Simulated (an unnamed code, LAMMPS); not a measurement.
# Amorphous polystyrene (as short chains C42H46) at 500 K (176 atoms): cheaper and dearer calculations compared, part 2 of 2

One fixed geometry of amorphous polystyrene (as short chains C42H46) at 500 K (176 atoms) is solved on a ladder of settings. A setting counts as converged where the r.m.s. difference of forces stays under 1 % of the r.m.s. force.

unnamed code; Kohn-Sham DFT, PBE+D4, PAW (set soft_2), plane waves.

The cell: 84 C and 92 H. The network of contacts between molecules at the start is that of the classical potential that made the cell. The density was typed from a rule of thumb and may lie off the real one at this temperature. The Brillouin zone is sampled at Γ only, in a cell whose shortest periodic width is 13 Å.

So far. Step 4 (Accuracy high): Forces differ from the reference by 0.024 meV/Å r.m.s., 0.002 % of their size, well within a tolerance of 1 %. Step 5 (JTH PAW set (780 eV)): Forces differ from the reference by 9.5 meV/Å r.m.s., 0.78 % of their size; the pressure by -0.076 GPa. It took 71 s and 12 cycles; the reference's time can't be set against it, since the two runs asked for unlike analyses.

### Step 6. Cutoff 200 eV

A lower cutoff means fewer plane waves; the question is what that does to the forces. It goes from 420 to 200 eV.

This step: Kohn-Sham DFT, PBE+D4, PAW (set soft_2), plane waves (unnamed code).

Input file input.yaml:

```yaml
crystal:
  lattice:
    - [12.71935, 0.0, 0.0]
    - [0.0, 12.71935, 0.0]
    - [0.0, 0.0, 12.71935]
  atoms:
    [... the 176 atom lines of step 3 ...]
kpoints:
  mp_grid: { grid: [1, 1, 1] }
hamiltonian:
  xc: pbe
  dispersion: d4
scf:
  occupations: { method: gaussian, width: 0.025 }
output:
  forces: true
  stress: true
  populations: true
  dos:
    method: { smearing: { sigma: 0.15 } }
    de: 0.1
    projected: { site_lists: { C: [C], H: [H] } }
  eigenvalues: true
basis:
  ecutwfc: "200 eV"
```

Command:

```sh
$ dft run input.yaml --threads 4 --pin off --max-ram 8192MiB --backend cpu --events-out ev --progress --plain --runs-dir out
```

Numbers of over 12 decimals in the logs are rounded to 6 here.

Output:

```text
Warning: basis.ecutwfc = 200 eV is below the records' recommended 420 eV, and the density's cutoff is lower with it unless basis.ecutrho_ratio is high enough to keep the records' density cutoff: compare with a run at a higher cutoff
[...]
Crystal: 176 atoms, lattice volume = 2057.760 Å³
Basis set: ecut = 200 eV, 13205 PW (Γ), exchange–correlation on 120×120×120 points (8 copies of the dense FFT grid, shifted against one another)
Bands: 390, of which v1, the nominal top of the filled ones, is band 214 counted from 1 (213 counted from 0)
Symmetry: 1 space group operations
[...]
k-points: 1
[...]
SCF iter   1: F=—  HF=-22390.996974 eV  |F-HF|=—  |Δ(HF+E_count)|=         —  Δρ=3.87e-2  dr2=1.17e1  ethr=1.77e-3  ⟨swp⟩=6.0  Hψ=1792  notcnv=0  defer=82
[...]
SCF iter  10: F=-22389.130291 eV  HF=-22389.130291 eV  |F-HF|=2.38e-9  |Δ(HF+E_count)|=   9.53e-9  Δρ=7.96e-7  dr2=2.25e-8  ethr=2.34e-11  ⟨swp⟩=15.0  Hψ=2469  notcnv=0
SCF 1 converged in 10 iterations: F = -22389.130291 eV  dr2 = 2.25e-8
[...]
SCF converged after 10 iterations
Free energy (F): -22389.130291 eV
[...]
Internal energy: -22389.130291 eV  (E = F + TS)
E sigma→0 (E₀):  -22389.130291 eV
Fermi energy:    1.222207 eV
[...]
--- Forces (eV/Å), atoms counted from 1 ---
  atom   1  C      0.99675364     1.69550534     4.03088927
  atom   2  C     -2.09613544    -4.78162620    -0.30012642
  atom   3  C      0.31683336     0.81037611    -1.00684315
  atom   4  C     -1.24011648     0.62341146     1.16680423
  atom   5  C      0.48576000    -1.57547646    -0.30899333
  atom   6  C     -0.04240217    -0.75886035     3.40262084
  atom   7  C     -0.05293312     0.81457769    -1.79458079
  atom   8  C      0.12475593     1.12422270    -2.04661192
  atom   9  C     -0.30571907    -0.33429490     1.37387638
  atom  10  C      0.87276152     2.12673080    -2.43607849
  atom  11  C     -0.84275954    -1.04887539     0.05196303
  atom  12  C      0.49239222    -0.74897043    -0.17090406
  atom  13  C      2.04921321    -2.34858925    -0.87974747
  atom  14  C     -1.06215965    -0.52514302     0.04705044
[...]
atom 175  H     -0.00850322     0.09227008     0.01251228
  atom 176  H     -0.05876402    -0.65908669     0.09514401
  max |Σ_I F_I| component: 1.23e-4 eV/Å
--- Stress (GPa, compression-positive) ---
        5.959143      -0.304463      -1.804778
       -0.304463       8.474272      -0.148546
       -1.804778      -0.148547       6.956031
  P = ⅓ Tr σ = 7.1298 GPa (71.298 kbar)
--- Band table (eV) ---
[...]
--- Löwdin populations: 176 sites ---
  site symbol       q [e]
     0      C      4.4846
     1      C      4.2754
     2      C      4.1200
[...]
175      H      0.8129
  spilling = 0.012234 (of n_electrons = 428.000000)
```

Elapsed: 8.8 s, on 4 threads of Intel Xeon Platinum 8488C (Sapphire Rapids), shared host; peak memory 1.1 GiB.

The program notes that the cutoff lies under the one recommended for these potentials.

Forces differ from the reference by 439 meV/Å r.m.s., 36 % of their size, far over a tolerance of 1 %; the energy by +896 meV/atom, the pressure by +3.6 GPa and the gap by +0.036 eV. The setting is coarser than the default on purpose.

### Step 7. Functional revPBE+D4

This functional strengthens the gradient correction of exchange, which tends to weaken binding against PBE. Besides, the parameters of the dispersion term change with the functional.

This step: Kohn-Sham DFT, revPBE+D4, PAW (set soft_2), plane waves (unnamed code).

input.yaml, the sections that differ from step 6:

```yaml
hamiltonian:
  xc: revpbe
  dispersion: d4
output:
  forces: true
  stress: true
  populations: true
  dos:
    method: { smearing: { sigma: 0.08 } }
    de: 0.1
    projected: { site_lists: { C: [C], H: [H] } }
  eigenvalues: true
# crystal, kpoints, scf: as in step 6
# basis: removed
```

Output:

```text
[...]
Crystal: 176 atoms, lattice volume = 2057.760 Å³
Basis set: ecut = 420 eV, 40243 PW (Γ), exchange–correlation on 180×180×180 points (8 copies of the dense FFT grid, shifted against one another)
Bands: 390, of which v1, the nominal top of the filled ones, is band 214 counted from 1 (213 counted from 0)
Symmetry: 1 space group operations
[...]
k-points: 1
[...]
SCF iter   1: F=—  HF=-22650.660350 eV  |F-HF|=—  |Δ(HF+E_count)|=         —  Δρ=4.66e-3  dr2=4.88e-1  ethr=1.77e-3  ⟨swp⟩=6.0  Hψ=1807  notcnv=0  defer=78
[...]
SCF iter   9: F=—  HF=-22650.689903 eV  |F-HF|=—  |Δ(HF+E_count)|=   5.31e-7  Δρ=2.02e-6  dr2=1.16e-7  ethr=2.34e-11  ⟨swp⟩=17.0  Hψ=2703  notcnv=0
SCF iter  10: F=-22650.689903 eV  HF=-22650.689903 eV  |F-HF|=8.99e-9  |Δ(HF+E_count)|=   5.18e-8  Δρ=5.41e-7  dr2=7.71e-9  ethr=2.34e-11  ⟨swp⟩=5.0  Hψ=1311  notcnv=0
SCF 1 converged in 10 iterations: F = -22650.689903 eV  dr2 = 7.71e-9
[...]
SCF converged after 10 iterations
Free energy (F): -22650.689903 eV
[...]
Internal energy: -22650.689903 eV  (E = F + TS)
E sigma→0 (E₀):  -22650.689903 eV
Fermi energy:    1.199363 eV
[...]
Σ components = -22650.689903   (vs F -22650.689903, Δ=0.00e0)
--- Forces (eV/Å), atoms counted from 1 ---
  atom   1  C     -0.13946711     1.59883022     4.23938457
  atom   2  C     -1.86605870    -4.74915425     1.03008112
  atom   3  C     -0.10689305     1.22077202    -2.16907343
  atom   4  C     -1.46602330     0.39916249     1.23636240
[...]
atom 176  H     -0.06886573    -0.68280996    -0.01514367
  max |Σ_I F_I| component: 3.15e-5 eV/Å
--- Stress (GPa, compression-positive) ---
        2.810717      -0.079889      -1.394295
       -0.079889       4.835254      -0.206542
       -1.394294      -0.206543       3.495958
  P = ⅓ Tr σ = 3.7140 GPa (37.140 kbar)
--- Band table (eV) ---
[...]
--- Löwdin populations: 176 sites ---
  site symbol       q [e]
     0      C      4.4722
     1      C      4.2698
     2      C      4.1208
[...]
175      H      0.8127
  spilling = 0.012845 (of n_electrons = 428.000000)
```

Elapsed: 19 s, on 4 threads; peak memory 2.5 GiB; 71 s of CPU time.

Forces differ from the reference by 55 meV/Å r.m.s., 4.5 % of their size; the pressure by +0.19 GPa and the gap by +0.043 eV.

### Step 8. What each setting buys

Differences are against the plane-wave reference (Kohn-Sham DFT, PBE+D4, PAW (set soft_2), plane waves), whose r.m.s. force component is 1.22 eV/Å. Energies are set beside the reference only for runs with its functional, potentials and electron count. The program adds a Pulay correction for the finite basis to its stress, so pressure follows the cutoff otherwise than in a code without one. Times are for 4 threads of Intel Xeon Platinum 8488C (Sapphire Rapids), shared host. The reference's time includes ELF and grids, which some other runs skip.

| run | Δ force, r.m.s. (meV/Å) | share of r.m.s. force (%) | Δ energy (meV/atom) | Δ pressure (GPa) | Δ gap (eV) | cycles | time | host memory (GiB) |
| --- | --- | --- | --- | --- | --- | --- | --- | --- |
| reference | - | - | - | - | - | 9 | 18 s | 2.5 |
| accuracy high | 0.024 | 0.002 | 0 | 1.0e-4 | 0 | 11 | 20 s | 2.7 |
| JTH PAW set (780 eV) | 9.47 | 0.775 | - | -0.076 | -9.0e-4 | 12 | 71 s | 6.3 |
| cutoff 200 eV | 439 | 35.9 | 896 | 3.60 | 0.0363 | 10 | 8.8 s | 1.1 |
| functional revPBE+D4 | 55.2 | 4.52 | - | 0.186 | 0.0431 | 10 | 19 s | 2.5 |

### Step 9. What the reference run shows

The comparisons rest on this run, so its electronic structure is set out here.

Neighbours are counted within 1.34 Å (H-C), 1.85 Å (C-C).

Length of the force by element and coordination:

| element | coordination | atoms | mean length of the force (eV/Å) | spread | least | most |
| --- | --- | --- | --- | --- | --- | --- |
| C | all | 84 | 2.39 | 1.01 | 0.455 | 5.64 |
| C | 3 | 60 | 2.19 | 0.787 | 0.722 | 4.15 |
| C | 4 | 24 | 2.88 | 1.31 | 0.455 | 5.64 |
| H | all | 92 | 1.29 | 0.876 | 0.125 | 4.69 |

Löwdin charges by element and coordination (they lack the spilled electrons, 0.030 e an atom on average):

| element | coordination | atoms | mean charge (e) | spread | least | most |
| --- | --- | --- | --- | --- | --- | --- |
| C | all | 84 | -0.143 | 0.107 | -0.483 | 0.0691 |
| C | 3 | 60 | -0.106 | 0.0698 | -0.169 | 0.0691 |
| C | 4 | 24 | -0.236 | 0.124 | -0.483 | -0.089 |
| H | all | 92 | 0.188 | 0.0177 | 0.148 | 0.232 |

Density of states as counts of states in windows of 1 eV (from the Fermi level), total and the larger projections:

| from (eV) | to (eV) | total | C p | H s | C s |
| --- | --- | --- | --- | --- | --- |
| -14 | -13 | 6.4 | 2.0 | 1.2 | 3.1 |
| -13 | -12 | 8.6 | 3.3 | 1.8 | 3.4 |
| -12 | -11 | 33.5 | 16.8 | 5.6 | 10.5 |
| -11 | -10 | 19.0 | 10.2 | 3.9 | 4.6 |
| -10 | -9 | 15.2 | 10.2 | 3.5 | 1.1 |
| -9 | -8 | 17.5 | 12.2 | 3.6 | 1.4 |
| -8 | -7 | 50.1 | 35.8 | 10.1 | 3.5 |
| -7 | -6 | 45.7 | 34.6 | 9.6 | 1.0 |
| -6 | -5 | 48.7 | 38.5 | 9.0 | 0.6 |
| -5 | -4 | 41.9 | 30.8 | 10.5 | 0.4 |
| -4 | -3 | 22.4 | 16.5 | 5.5 | 0.3 |
| -3 | -2 | 37.5 | 36.4 | 0.8 | 0.3 |
| -2 | -1 | 2.0 | 1.9 | 0.0 | 0.0 |
| -1 | 1 | 0.0 | 0.0 | 0.0 | 0.0 |
| 1 | 2 | 1.7 | 1.5 | 0.0 | 0.0 |
| 2 | 3 | 42.3 | 34.6 | 2.5 | 1.1 |
| 3 | 4 | 22.1 | 2.8 | 7.3 | 2.4 |
| 4 | 5 | 30.0 | 4.6 | 8.6 | 3.1 |

The curve was stored every 0.10 eV, coarse against its broadening of 0.08 eV, so these counts are rough.

Between -19 and -14 eV lie 79 more states.

The levels nearest the highest filled one (over half full), pooled over k-points and spins:

| level less the highest filled one (eV) | occupation |
| --- | --- |
| -0.434 | 2 |
| -0.362 | 2 |
| -0.340 | 2 |
| -0.257 | 2 |
| -0.231 | 2 |
| 0 | 2 |
| 3.87 | 0 |
| 3.97 | 0 |
| 3.98 | 0 |
| 3.99 | 0 |
| 4.02 | 0 |
| 4.06 | 0 |

Valence density in the ac plane at fractional y = 0.306, with atoms of C and H within 0.2 Å of it. It is the smooth field of the valence electrons, not physical close to the nuclei.

Ten even steps from '0' (0.0 e/Å³) to '9' (2.1 e/Å³), each cell a mean:
```
000000000002587420000000000000000000
000013200001232110000000000000000000
000138510000011111110000000000000000
000258631000001357531000000000000000
001258852000001368741000000000000000
000124543100000124652000000000000000
000001232100000001231000000000000000
000012432100000000000000000000000000
000137862000000000000000001112310000
000147741000000000000100001346730000
000134310000000000014631113444210001
432234310000000000014776456742000134
886555652000000000002688778952000026
885323552000000000001454335883000014
642000000000000000000110001231000013
110000000000000000000000000000000001
000000000000000000000000000000000000
000000000000000000000000110000000000
000000000000000000000123542000000000
000000000000000000000148962000000000
000000000000000000000135641011100000
000000000002310000000011211135520000
000000000015973100000000011258731000
000000000003797420000000000134310000
```
Columns run along a (12.7 Å), rows up along c (12.7 Å). Atoms in or near the plane, at fractional coordinates: C at (0.15, 0.82), C at (0.02, 0.46), C at (0.62, 0.48), H at (0.20, 0.44), H at (0.15, 0.91), H at (0.84, 0.61), H at (0.78, 0.42), H at (0.58, 0.55), C at (0.37, 0.00), H at (0.53, 0.74), H at (0.33, 0.07).

Electrostatic potential energy in the ac plane at fractional y = 0.306, with atoms of C and H within 0.2 Å of it. With pseudopotentials it is smooth inside the atoms' cores, unlike the true potential.

Values in eV, 13 rows by 16 columns, each cell a mean:
```
  4   4  -4   3   4 -10 -16   1   4   5   5   5   4   4   4   4
  5   0 -27   0   5   4   0  -7  -4   4   5   5   5   5   5   5
  5  -6 -31  -9   4   5   1 -22 -22   3   5   4   4   4   5   5
  5   3  -2  -5   3   5   4   2 -14   2   4   4   4   4   5   5
  5   1 -17 -10   4   5   5   4   3   3   4   2   1  -7   3   5
  3  -1 -18  -1   4   5   5   4   1 -14   1  -1 -12 -12   2   2
-24  -9 -17  -5   4   5   5   4   2 -24 -29 -27 -22   2   3 -10
-26  -4  -3 -11   3   5   5   5   4  -4  -7  -6 -23   0   4  -5
 -1   4   4   4   4   5   5   5   4   4   4   4   3   4   4   2
  4   5   5   5   5   5   5   4   4   3   2   2   4   5   4   4
  5   5   5   5   4   4   4   4   4   0 -25  -9   3   4   5   4
  5   5   5   4   2  -7   3   4   5   3  -8  -2  -3  -7   3   5
  4   4   4   4   2 -27 -23   2   5   5   5   3  -8 -11   2   4
```
Columns run along a (12.7 Å; values clipped at the 3rd and 97th percentile), rows up along c (12.7 Å). Atoms in or near the plane, at fractional coordinates: C at (0.15, 0.82), C at (0.02, 0.46), C at (0.62, 0.48), H at (0.20, 0.44), H at (0.15, 0.91), H at (0.84, 0.61), H at (0.78, 0.42), H at (0.58, 0.55), C at (0.37, 0.00), H at (0.53, 0.74), H at (0.33, 0.07).

Mean Löwdin charges: C -0.14, H +0.19 e (they miss 1.2 % of the electrons, so they add up to more than the cell's charge). The largest share in the top eV of filled states is C p (97 % of the projected weight), and in the lowest eV of empty states C p (91 % of the projected weight).

### Step 10. Local order

These statistics describe the geometry on which the runs were made.

Density 0.889 g/cm³, 11.69 Å³ an atom.

Pair distribution functions g(r), in bins of 0.1 Å:

| r (Å) | total | H-H | H-C | C-C |
| --- | --- | --- | --- | --- |
| 0.85 | 0.00 | 0.00 | 0.00 | 0.00 |
| 0.95 | 0.22 | 0.00 | 0.45 | 0.00 |
| 1.05 | 6.05 | 0.00 | 12.10 | 0.00 |
| 1.15 | 2.07 | 0.00 | 4.16 | 0.00 |
| 1.25 | 0.00 | 0.00 | 0.00 | 0.00 |
| 1.35 | 2.21 | 0.00 | 0.00 | 9.71 |
| 1.45 | 1.53 | 0.00 | 0.00 | 6.72 |
| 1.55 | 0.93 | 0.31 | 0.00 | 3.72 |
| 1.65 | 0.43 | 0.97 | 0.00 | 0.70 |
| 1.75 | 0.31 | 1.15 | 0.00 | 0.00 |
| 1.85 | 0.15 | 0.57 | 0.00 | 0.00 |
| 1.95 | 0.22 | 0.20 | 0.33 | 0.00 |
| 2.05 | 1.62 | 0.45 | 3.00 | 0.00 |
| 2.15 | 1.96 | 0.66 | 3.57 | 0.00 |
| 2.25 | 1.13 | 1.30 | 1.40 | 0.36 |
| 2.35 | 1.29 | 2.30 | 0.23 | 2.41 |
| 2.45 | 1.73 | 2.65 | 0.39 | 3.57 |
| 2.55 | 1.22 | 1.73 | 0.69 | 1.79 |
| 2.65 | 1.05 | 0.77 | 1.08 | 1.32 |
| 2.75 | 0.88 | 0.67 | 0.95 | 0.97 |
| 2.85 | 1.09 | 1.19 | 1.20 | 0.75 |
| 2.95 | 0.71 | 1.03 | 0.71 | 0.32 |
| 3.05 | 0.60 | 0.92 | 0.55 | 0.35 |
| 3.15 | 0.60 | 0.70 | 0.66 | 0.33 |
| 3.25 | 0.84 | 0.77 | 1.11 | 0.35 |
| 3.35 | 1.28 | 0.83 | 1.83 | 0.62 |
| 3.45 | 0.78 | 0.72 | 1.12 | 0.12 |
| 3.55 | 0.70 | 0.68 | 0.79 | 0.52 |
| 3.65 | 0.63 | 0.69 | 0.56 | 0.73 |
| 3.75 | 0.94 | 0.91 | 0.99 | 0.86 |
| 3.85 | 1.01 | 0.83 | 1.19 | 0.85 |
| 3.95 | 0.97 | 0.87 | 1.25 | 0.47 |
| 4.05 | 0.89 | 0.96 | 0.93 | 0.74 |
| 4.15 | 0.92 | 0.92 | 1.06 | 0.62 |
| 4.25 | 1.14 | 1.24 | 1.09 | 1.10 |
| 4.35 | 0.88 | 1.06 | 0.83 | 0.79 |
| 4.45 | 1.07 | 1.29 | 0.96 | 1.03 |
| 4.55 | 1.01 | 1.10 | 1.08 | 0.74 |
| 4.65 | 1.09 | 1.32 | 1.06 | 0.88 |
| 4.75 | 1.07 | 1.22 | 0.96 | 1.13 |
| 4.85 | 1.00 | 0.97 | 1.05 | 0.90 |
| 4.95 | 1.07 | 1.03 | 1.11 | 1.04 |
| 5.05 | 1.10 | 1.09 | 0.98 | 1.38 |
| 5.15 | 0.89 | 0.82 | 0.91 | 0.91 |

Bonds by pair of elements; cutoffs follow the first minimum of g(r), held within bounds set by covalent radii, and pairs that aren't listed don't count as bonded:

| pair A-B | cutoff (Å) | bonds | mean length (Å) | spread (Å) | shortest (Å) | B about A | A about B |
| --- | --- | --- | --- | --- | --- | --- | --- |
| H-C | 1.34 | 92 | 1.08 | 0.035 | 0.991 | 1 | 1.09 |
| C-C | 1.85 | 92 | 1.44 | 0.078 | 1.31 | 2.19 | 2.19 |

How many atoms have how many bonded neighbours:

| element | mean | 1 | 3 | 4 |
| --- | --- | --- | --- | --- |
| C | 3.29 | 0 | 60 | 24 |
| H | 1 | 92 | 0 | 0 |

Rings of the network by King's shortest-path rule, up to 12 atoms, one path for each pair of neighbours; H, halogens, alkali and alkaline-earth atoms are left out, and the last column divides by all other atoms, bonded or not:

| ring size (atoms) | rings | per network atom |
| --- | --- | --- |
| 6 | 10 | 0.119 |

By these cutoffs 71 % of C atoms have 3 and all H atoms have 1 bonded neighbour. All rings counted have 6 atoms.

Local excerpt of 14 atoms (numbers count through the whole input) about C115, which bears the longest force; x, y, z are measured from there.

| atom | x | y | z | distance (Å) | bonds | Löwdin charge (e) | Fx | Fy | Fz (eV/Å) |
| --- | --- | --- | --- | --- | --- | --- | --- | --- | --- |
| C115 | 0.00 | 0.00 | 0.00 | 0.00 | 4 | -0.12 | 5.07 | 2.46 | 0.32 |
| H160 | -0.47 | -0.39 | -0.84 | 1.03 | 1 | 0.21 | -1.17 | -0.96 | -1.76 |
| C116 | -0.77 | -0.04 | 1.21 | 1.43 | 3 | 0.06 | 0.25 | 0.49 | 1.78 |
| C122 | 1.39 | -0.79 | 0.19 | 1.61 | 4 | -0.27 | 1.12 | -1.02 | -2.20 |
| C114 | 0.44 | 1.54 | -0.34 | 1.64 | 4 | -0.26 | -0.38 | -1.88 | -2.33 |
| H159 | 0.92 | 2.00 | 0.51 | 2.26 | 1 | 0.19 | -0.60 | 0.29 | 0.69 |
| H158 | 1.31 | 1.56 | -1.07 | 2.30 | 1 | 0.15 | -0.71 | -0.61 | 0.41 |
| H166 | 2.06 | -0.75 | -0.72 | 2.31 | 1 | 0.15 | -1.04 | 0.91 | -0.08 |
| H167 | 2.21 | -0.45 | 0.87 | 2.42 | 1 | 0.17 | -1.36 | 0.12 | 0.59 |
| C121 | -2.09 | -0.43 | 1.18 | 2.44 | 3 | -0.13 | -0.51 | -1.08 | -0.91 |
| C117 | -0.16 | 0.26 | 2.47 | 2.48 | 3 | -0.15 | -1.93 | 0.64 | 1.44 |
| H165 | -2.56 | -0.75 | 0.22 | 2.68 | 1 | 0.18 | 0.49 | 0.36 | 0.42 |
| C123 | 1.30 | -2.36 | 0.17 | 2.70 | 4 | -0.10 | -0.38 | 0.17 | -0.18 |
| C107 | -0.64 | 2.45 | -1.11 | 2.77 | 4 | -0.13 | 2.77 | -0.24 | 0.14 |

The column of bonds counts only the pairs H-C within 1.34 Å, C-C within 1.85 Å; other neighbours, such as metal atoms beside each other in a compound, aren't counted, and periodic images can show an atom twice.

### Step 11. Summary of results

| Item | Value |
| --- | --- |
| free energy per atom | -128.1069 eV/atom |
| pressure | 3.528 GPa |
| r.m.s. force component | 1.222 eV/Å |
| gap (highest filled to lowest empty level) | 3.873 eV |
| wall time of the 5 DFT runs | 2.3 min |

**Reading.** Tightening the reference moves its forces by 0.002 % with the preset high at the same cutoff, within the tolerance. No finished run tests a higher cutoff or a denser k-mesh on its own, so convergence there is open. Of the other numerical variants, cutoff 200 eV (36 %) lies over 1 %. Among the changes of functional, dispersion, potentials or spin set against this reference, functional revPBE+D4 moves the forces most, by 55 meV/Å r.m.s. (4.5 %).

Between filled and empty levels lie 3.87 eV (at Γ alone); a semilocal functional tends to put such gaps too low. In a disordered cell it changes from sample to sample, and tail or defect levels can set it. Counting bonds as in the table, 71 % of C atoms have 3 and all H atoms have 1 bonded neighbour.

Caveats: The force components of 1.2 eV/Å r.m.s. come partly from thermal motion and partly from the difference between the classical potential and DFT, above all in bond lengths inside molecules. The pressure of 3.5 GPa is that of one thermal frame, in which the classical model's bond lengths enter as well as the volume, without the kinetic term and with the strain of bonds inside molecules.

[Logs are printed without paths, hosts, clocks, repeated set-up lines and the standing remarks that a program may print on its own settings, such as how far it seeks lower states.]

[Hosts, paths, dates, database ids (printed as entryN), source tags and the programs' standing remarks are cut or masked in the printed files.]
